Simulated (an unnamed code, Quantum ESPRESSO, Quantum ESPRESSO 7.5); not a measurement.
# blue phosphorene, 3×3 cell, one P replaced by O: simulated STM images

Aim: filled- and empty-state images of blue phosphorene, 3×3 cell, one P replaced by O in the Tersoff-Hamann picture.

Calculated with Quantum ESPRESSO 7.5; plane-wave DFT, LDA, GBRV ultrasoft pseudopotentials (geometry and cross-check by the unnamed code with PAW datasets; geometry under PBE).

Report form: the programs' logs are mostly left out.

## Step 1: The structure

The cell holds 18 atoms: 17 P and 1 O. Cell: a = 9.840 Å, b = 9.840 Å, c = 16.240 Å, α = 90.0°, β = 90.0°, γ = 120.0°. It derives from P. Vacuum lies along c.

## Step 2: Relaxation with the unnamed code

The geometry comes first, from a plane-wave PAW code, so that the later runs on this slab share one structure.

Input file input.yaml:

```yaml
crystal:
  lattice:
    - [9.84, 0.0, 0.0]
    - [-4.92, 8.5216899732, 0.0]
    - [0.0, 0.0, 16.24]
  atoms:
    - { symbol: P, position: [0.2222222222, 0.1111111111, 0.4618226601] }
    - { symbol: P, position: [0.2222222222, 0.4444444444, 0.4618226601] }
    - { symbol: P, position: [0.2222222222, 0.7777777778, 0.4618226601] }
    - { symbol: P, position: [0.5555555556, 0.1111111111, 0.4618226601] }
    - { symbol: P, position: [0.5555555556, 0.4444444444, 0.4618226601] }
    - { symbol: P, position: [0.5555555556, 0.7777777778, 0.4618226601] }
    - { symbol: P, position: [0.8888888889, 0.1111111111, 0.4618226601] }
    - { symbol: P, position: [0.8888888889, 0.4444444444, 0.4618226601] }
    - { symbol: P, position: [0.8888888889, 0.7777777778, 0.4618226601] }
    - { symbol: O, position: [0.1111111111, 0.2222222222, 0.5381773399], spin: 1.0 }
    - { symbol: P, position: [0.1111111111, 0.5555555556, 0.5381773399] }
    - { symbol: P, position: [0.1111111111, 0.8888888889, 0.5381773399] }
    - { symbol: P, position: [0.4444444444, 0.2222222222, 0.5381773399] }
    - { symbol: P, position: [0.4444444444, 0.5555555556, 0.5381773399] }
    - { symbol: P, position: [0.4444444444, 0.8888888889, 0.5381773399] }
    - { symbol: P, position: [0.7777777778, 0.2222222222, 0.5381773399] }
    - { symbol: P, position: [0.7777777778, 0.5555555556, 0.5381773399] }
    - { symbol: P, position: [0.7777777778, 0.8888888889, 0.5381773399] }
magnetization:
  spin_polarized: true
kpoints:
  mp_grid: { grid: [3, 3, 1] }
hamiltonian:
  xc: pbe
scf:
  occupations: { method: fermi_dirac, width: 0.05 }
  convergence: { dr2_threshold: 1.0e-08 }
relax:
  f_tol: 0.02
output:
  write_potential: true
  write_density: true
  volumetric_format: npy
```

On the command line:

```sh
$ dft run input.yaml --threads 4 --pin off --max-ram 8192MiB --backend cpu --events-out ev --progress --plain --runs-dir out
```

It took 2.8 min on 4 threads of Arm Neoverse V2, shared host; peak memory 2.2 GiB; 11 min of CPU time.

Step by step:

```
step  energy less that of the first step (eV)  largest force component (eV/Å)
   1                                   0.0000                          2.9541
   2                                  -0.7033                          1.7644
   3                                  -0.9906                          0.1812
   4                                  -1.0302                          0.1101
   5                                  -1.0549                          0.0298
   6                                  -1.0558                          0.0258
   7                                  -1.0561                          0.0063
```

The atoms that moved most (Å):

```
atom      dx      dy      dz  length
 O10   0.000   0.000  -0.632   0.632
 P15   0.000   0.000   0.129   0.129
  P3   0.033   0.019   0.085   0.093
  P4   0.000  -0.038   0.085   0.093
  P6  -0.033   0.019   0.085   0.093
 P12  -0.042   0.065   0.030   0.083
 P16   0.077   0.004   0.030   0.083
 P14  -0.035  -0.069   0.030   0.083
```

The relaxed structure:

```cif
data_structure
_symmetry_space_group_name_H-M 'P 1'
_symmetry_Int_Tables_number 1
_cell_length_a 9.8400
_cell_length_b 9.8400
_cell_length_c 16.2400
_cell_angle_alpha 90.000
_cell_angle_beta 90.000
_cell_angle_gamma 120.000
_cell_volume 1361.78
loop_
_atom_site_label
_atom_site_type_symbol
_atom_site_fract_x
_atom_site_fract_y
_atom_site_fract_z
_atom_site_occupancy
P1 P 0.22045 0.11289 0.45955 1
P2 P 0.22045 0.44089 0.45955 1
P3 P 0.22665 0.77999 0.46708 1
P4 P 0.55334 0.10668 0.46708 1
P5 P 0.55703 0.44518 0.46427 1
P6 P 0.55334 0.77999 0.46708 1
P7 P 0.89244 0.11289 0.45955 1
P8 P 0.88815 0.44518 0.46427 1
P9 P 0.88815 0.77630 0.46427 1
O10 O 0.11111 0.22222 0.49926 1
P11 P 0.11061 0.54748 0.54002 1
P12 P 0.11061 0.89646 0.54002 1
P13 P 0.43687 0.22273 0.54002 1
P14 P 0.43687 0.54748 0.54002 1
P15 P 0.44444 0.88889 0.54614 1
P16 P 0.78586 0.22273 0.54002 1
P17 P 0.77778 0.55556 0.54180 1
P18 P 0.78586 0.89646 0.54002 1
```

The relaxation lowers the energy by 59 meV an atom.

Read from the output:

| Property | Result |
| --- | --- |
| free energy | -13411.1359 eV |
| energy at zero smearing | -13411.1133 eV |
| smearing term TS | 0.04528 eV |
| Fermi energy | -2.163 eV |
| symmetry operations | 6 |

## Step 3: Ground state

The faces differ, yet the run goes without a dipole correction: the window maps sit close to the surface, but its vacuum levels are no clean work functions.

Level of this step: plane-wave DFT, LDA, GBRV ultrasoft pseudopotentials (Quantum ESPRESSO 7.5).

Input file scf.in:

```
&control
  prefix = 'scf'
  outdir = './out'
  pseudo_dir = './pseudo'
  calculation = 'scf'
  tprnfor = .true.
/
&system
  ibrav = 0
  nat = 18
  ntyp = 2
  ecutwfc = 40
  ecutrho = 200
  occupations = 'smearing'
  smearing = 'gaussian'
  degauss = 0.01
  nspin = 2
  starting_magnetization(2) = 0.17
/
&electrons
  conv_thr = 1e-07
  mixing_beta = 0.4
  electron_maxstep = 120
  mixing_mode = 'local-TF'
/
ATOMIC_SPECIES
  P   30.9738  p_lda_v1.5.uspp.F.UPF
  O   15.9990  o_lda_v1.2.uspp.F.UPF
CELL_PARAMETERS angstrom
  9.83999999997756 0.00000000000000 0.00000000000000
  -4.91999999998878 8.52168997321944 0.00000000000000
  0.00000000000000 0.00000000000000 16.24000000000000
ATOMIC_POSITIONS crystal
  P   0.220445688849 0.112887644485 0.459545929820
  P   0.220445688849 0.440891377697 0.459545929820
  P   0.226653114512 0.779993223923 0.467083726453
  P   0.553340109411 0.106680218821 0.467083726453
  P   0.557033378769 0.445183356051 0.464268542629
  P   0.553340109411 0.779993223923 0.467083726453
  P   0.892441955636 0.112887644485 0.459545929820
  P   0.888149977282 0.445183356051 0.464268542629
  P   0.888149977282 0.776299954564 0.464268542629
  O   0.111111111111 0.222222222222 0.499259043511
  P   0.110606128453 0.547477268866 0.540017643276
  P   0.110606128453 0.896462192920 0.540017643276
  P   0.436871140414 0.222727204881 0.540017643276
  P   0.436871140414 0.547477268866 0.540017643276
  P   0.444444444444 0.888888888889 0.546140046852
  P   0.785856064467 0.222727204881 0.540017643276
  P   0.777777777778 0.555555555556 0.541800453280
  P   0.785856064467 0.896462192920 0.540017643276
K_POINTS automatic
  3 3 1 0 0 0
```

On the command line:

```sh
$ OMP_NUM_THREADS=1 mpirun -n 4 pw.x -nk 1 -in scf.in > scf.out
```

This step gave:

| Item | Value |
| --- | --- |
| free energy | -4034.1825 eV |
| energy at zero smearing | -4034.1575 eV |
| Fermi energy | -2.417 eV |

Routines nest. By routine:

```
     routine  calls
       PWSCF      1
   electrons      1
     c_bands     15
     cegterg     90
       h_psi    498
        fftw  31754
    vloc_psi    498
    sum_band     15
      calbec    612
h_psi:calbec    498
  add_vuspsi    498
       s_psi    498
        newd     15
     mix_rho     15
```

## Step 4: Electrostatic potential

The electrostatic potential (plot_num = 11) is written and averaged over planes.

Input file pot.in:

```
&inputpp
  prefix = 'scf'
  outdir = './out'
  filplot = 'pot.dat'
  plot_num = 11
/
```

On the command line:

```sh
$ OMP_NUM_THREADS=1 mpirun -n 4 pp.x -in pot.in > pot.out
```

Numbers from this step:

```
slope of the potential above                                          : 9.01e-4 eV/Å
upper vacuum line continued to the top atoms, over the Fermi level    : 5.444 eV
slope of the potential below                                          : 7.62e-4 eV/Å
lower vacuum line continued to the bottom atoms, over the Fermi level : 5.456 eV
```

Electrostatic potential energy of an electron; zero at the Fermi level. Table of potential energy, planar mean by z:

```
z (Å)  potential energy, planar mean (eV)
  0.0                                5.45
  0.5                                5.45
  1.0                                5.45
  1.5                                5.45
  2.0                                5.45
  2.5                                5.45
  3.0                                5.45
  3.5                                5.45
  4.0                                5.45
  4.5                                5.45
  5.0                                5.42
  5.5                                5.30
  6.0                                4.81
  6.5                                2.81
  7.0                               -4.50
  7.5                               -14.0
  8.0                               -10.5
  8.5                               -11.2
  9.0                               -9.93
  9.5                             -0.0444
 10.0                                4.06
 10.5                                5.12
 11.0                                5.37
 11.5                                5.43
 12.0                                5.44
 12.5                                5.45
 13.0                                5.45
 13.5                                5.45
 14.0                                5.45
 14.5                                5.45
 15.0                                5.45
 15.5                                5.45
 16.0                                5.45
```

The vacuum is flat to 0.9 meV/Å, so its level is well defined. Inside the slab the curve depends on the local part of the pseudopotentials; only the vacuum level has a meaning of its own.

## Step 5: Denser mesh at fixed density

An energy window needs more k-points and empty bands than the ground state, and tightly converged tails in the vacuum.

nscf.in, as its differences from the input of step 3:

```diff
@@ -1,7 +1,6 @@
 &control
-  prefix = 'scf'
+  prefix = 'nscf'
   outdir = './out'
   pseudo_dir = './pseudo'
-  calculation = 'scf'
-  tprnfor = .true.
+  calculation = 'nscf'
 /
@@ -16,2 +15,3 @@
   degauss = 0.01
+  nbnd = 62
   nspin = 2
@@ -20,3 +20,3 @@
 &electrons
-  conv_thr = 1e-07
+  conv_thr = 1e-09
   mixing_beta = 0.4
@@ -24,2 +24,3 @@
   mixing_mode = 'local-TF'
+  diago_full_acc = .true.
 /
@@ -52,2 +53,2 @@
 K_POINTS automatic
-  3 3 1 0 0 0
+  5 5 1 0 0 0
```

On the command line:

```sh
$ cp -r out/scf.save out/nscf.save
$ cp out/scf.xml out/nscf.xml
$ OMP_NUM_THREADS=1 mpirun -n 4 pw.x -nk 1 -in nscf.in > nscf.out
```

Read from the output:

* Fermi energy: -2.325 eV

Routines nest. By routine:

```
     routine   calls
       PWSCF       1
   electrons       1
     c_bands       1
     cegterg      60
       h_psi    1270
    vloc_psi    1270
        fftw  127716
h_psi:calbec    1270
      calbec    1270
  add_vuspsi    1270
       s_psi    1270
     cdiaghg    1210
       g_psi    1200
    init_run       1
```

## Step 6: Image for the window -1 to 0 eV

plot_num = 10 sums |ψ|² between emin and emax. In the Tersoff-Hamann picture the current is taken as proportional to this sum, best at low bias; filled states show at negative sample bias.

Input file ildos0.in:

```
&inputpp
  prefix = 'nscf'
  outdir = './out'
  filplot = 'ildos0.dat'
  plot_num = 10
  emin = -3.3247
  emax = -2.3247
/
```

On the command line:

```sh
$ OMP_NUM_THREADS=1 mpirun -n 4 pp.x -in ildos0.in > ildos0.out
```

This step gave:

```
corrugation, -1 to 0 eV, current set at 3.5 Å                                   : 0.9878 Å
decay constant κ of the states from -1 to 0 eV (the density falls as exp(−2κz)) : 1.357 Å⁻¹
```

Window -1 to 0 eV. Table of planar mean of the window's density by height over the top atom:

```
height over the top atom (Å)  planar mean of the window's density (e/Å³)
                        1.50                                      6.1e-4
                        1.70                                      3.8e-4
                        1.90                                      2.3e-4
                        2.10                                      1.4e-4
                        2.30                                      8.3e-5
                        2.50                                      4.9e-5
                        2.70                                      2.9e-5
                        2.90                                      1.7e-5
                        3.10                                      9.9e-6
                        3.30                                      5.7e-6
                        3.50                                      3.3e-6
                        3.70                                      1.9e-6
                        3.90                                      1.1e-6
                        4.10                                      6.4e-7
                        4.30                                      3.7e-7
                        4.50                                      2.1e-7
                        4.70                                      1.2e-7
                        4.90                                      6.6e-8
```

Density over a1 and a2. Window -1 to 0 eV about the Fermi level; constant height, 2.5 Å over the top atom.

Ten even steps from '_' (0.07 × 1e-4 e/Å³) to '@' (1.13 × 1e-4 e/Å³), each cell a mean:
```
--==++######**++========++++**++++========++**######**++----
==**%%@@@@%%**++======++**####**++======++**%%@@@@%%**++==--
++##@@@@%%##++==----==**######**==----==++##@@@@@@##++==--==
++######**++--------++******++==------==++**####**++------==
==++++==----::::----==++++====--::::----==++++==--::....::--
::--------::--------======------::::::----::::....______....
..::::----======================----::::....______________..
..::==++******++========++******++==::..____________________
::==**##%%%%##++====++**##%%%%##++--::____________________..
==**%%@@@@%%**++====**##@@@@@@##==--..____________________::
++##@@@@%%**==----==**%%@@@@##++--..____________________..--
++**##**++--::::--==++**##**++--::..__________________..::==
==++==--::::....::--====++==----::..______________....::--==
----::............::------====----::..________..::----------
::....__________....::--==++++++==--::......::--++++++++==--
..______________..::--==**##%%##++==::::::--++##%%%%**++--::
________________..::==**@@@@@@##++--::--==++%%@@@@%%**==::..
______________..::--**%%@@@@%%**==------++##@@@@%%##==--....
____________....--==**##%%##++==--::--==++##%%##**==--::..__
________....::::--==++**++++==--::::--==++****++==--::......
........::::----==========------------============----::::..
::::--====++++++==============================++++++====--::
```
Columns: a1 from 0 to 0.978; rows upwards: a2 from 0 to 0.978.

Density over a1 and a2. Window -1 to 0 eV about the Fermi level; constant height, 3.5 Å over the top atom.

Values in units of 1e-6 e/Å³, 12 rows by 16 columns, each cell a mean:
```
3.5 4.5 5.1 4.9 4.4 4.4 4.8 5.3 5.1 4.5 4.3 4.7 5.2 4.9 4.0 3.3
4.4 5.3 5.1 4.4 4.1 4.6 5.4 5.4 4.8 4.1 4.3 5.0 5.3 4.6 3.7 3.5
3.4 3.9 3.8 3.7 3.9 4.5 4.8 4.5 3.9 3.6 3.8 3.8 3.3 2.6 2.2 2.6
2.3 3.2 3.8 4.1 4.2 4.2 4.4 4.3 4.0 3.4 2.6 1.9 1.3 0.9 1.0 1.5
2.8 4.3 5.1 4.9 4.3 4.4 4.9 5.2 4.5 3.1 1.5 0.7 0.4 0.4 0.7 1.4
4.0 5.3 5.1 4.2 3.7 4.3 5.3 5.2 3.8 2.1 0.9 0.4 0.3 0.4 1.0 2.4
4.1 3.9 3.1 2.5 2.7 3.5 4.2 4.0 2.9 1.7 0.9 0.6 0.7 1.2 2.2 3.3
2.7 1.9 1.3 1.3 1.7 2.6 3.4 3.7 3.2 2.4 1.6 1.5 2.2 3.1 3.6 3.4
1.4 0.7 0.6 0.7 1.5 2.7 4.2 5.0 4.3 3.3 2.7 3.4 4.5 4.9 3.9 2.4
0.7 0.7 0.7 1.0 2.2 3.8 5.3 5.4 4.3 3.5 3.8 4.9 5.5 4.6 3.0 1.6
0.8 0.9 1.3 2.1 3.2 4.3 4.8 4.5 3.8 3.7 4.3 4.8 4.5 3.5 2.3 1.5
2.0 2.3 3.1 3.8 4.0 4.3 4.4 4.3 4.2 4.2 4.3 4.3 4.1 3.8 3.0 2.2
```
Columns: a1 from 0 to 0.978; rows upwards: a2 from 0 to 0.978.

Tip height over the top atom over a1 and a2. Window -1 to 0 eV about the Fermi level; constant current, set by the mean density at 3.5 Å.

Values in Å, 12 rows by 16 columns, each cell a mean:
```
3.53 3.61 3.66 3.64 3.60 3.61 3.64 3.67 3.65 3.62 3.60 3.63 3.66 3.64 3.58 3.50
3.60 3.66 3.66 3.60 3.58 3.63 3.67 3.68 3.63 3.58 3.60 3.65 3.66 3.61 3.53 3.52
3.51 3.56 3.55 3.54 3.57 3.62 3.64 3.61 3.56 3.53 3.55 3.55 3.49 3.39 3.33 3.41
3.36 3.48 3.55 3.58 3.60 3.60 3.60 3.60 3.57 3.51 3.41 3.27 3.07 2.95 2.99 3.18
3.43 3.59 3.66 3.64 3.60 3.60 3.64 3.66 3.61 3.45 3.19 2.87 2.80 2.79 2.84 3.13
3.58 3.66 3.66 3.58 3.54 3.60 3.67 3.66 3.55 3.31 2.94 2.79 2.82 2.80 3.00 3.35
3.58 3.56 3.47 3.37 3.42 3.53 3.59 3.56 3.44 3.22 2.94 2.82 2.87 3.06 3.31 3.50
3.42 3.29 3.15 3.13 3.26 3.42 3.51 3.54 3.49 3.35 3.20 3.17 3.31 3.46 3.53 3.51
3.15 2.98 2.92 3.00 3.20 3.44 3.59 3.64 3.60 3.49 3.42 3.50 3.61 3.63 3.57 3.40
2.99 2.88 2.92 3.08 3.34 3.55 3.67 3.67 3.60 3.52 3.55 3.64 3.68 3.62 3.46 3.21
3.05 3.05 3.15 3.30 3.47 3.60 3.63 3.61 3.55 3.54 3.59 3.63 3.61 3.51 3.35 3.17
3.30 3.37 3.47 3.54 3.57 3.60 3.60 3.60 3.59 3.60 3.60 3.59 3.58 3.54 3.46 3.36
```
Columns: a1 from 0 to 0.978; rows upwards: a2 from 0 to 0.978.

Density of the states in the window in the ca plane at fractional y = 0.222, with atoms of O and P within 0.2 Å of it.

Ten steps, logarithmic in the rise over the least value, from '0' (0.00 Å⁻³) to '9' (0.15 Å⁻³), each cell a mean:
```
00000000000000000124555432100000000000000000
00000000000000000113455432110000000000000000
00000000000000000111234443211000000000000000
00000000000000000111122334431000000000000000
00000000000000000001233345531000000000000000
00000000000000000000233335431000000000000000
00000000000000000000133223321000000000000000
00000000000000000012333211110000000000000000
00000000000000000123454310000000000000000000
00000000000000000123454310000000000000000000
00000000000000000012343211110000000000000000
00000000000000000000133223321000000000000000
00000000000000000000133335431000000000000000
00000000000000000001233345531000000000000000
00000000000000000111122235431000000000000000
00000000000000000111133443321000000000000000
00000000000000000112455432110000000000000000
00000000000000000124555432100000000000000000
00000000000000000123444321100000000000000000
00000000000000000011355311000000000000000000
00000000000000000002698400000000000000000000
00000000000000000002798400000000000000000000
00000000000000000001366311000000000000000000
00000000000000000123333321100000000000000000
```
Columns run along c (16.2 Å), rows up along a (9.8 Å). Atoms in or near the plane, at fractional coordinates: O at (0.50, 0.11), P at (0.54, 0.44), P at (0.54, 0.79).

Shared out to the nearest atoms, the density of the states in the window has 92 % on P; its largest share on one atom is 12 % (P1), and it takes 12 of the 18 atoms to pass 80 %.

[end of part 1 of 2]

[Logs are printed without paths, hosts, clocks, repeated set-up lines and the standing remarks that a program may print on its own settings, such as how far it seeks lower states.]

[Hosts, paths, dates, database ids (printed as entryN), source tags and the programs' standing remarks are cut or masked in the printed files.]

[Maps of the electrostatic potential energy from the unnamed code leave out the sawtooth potential of an applied field or a dipole correction, so their vacuum need not be flat; planar profiles and work functions include it.]
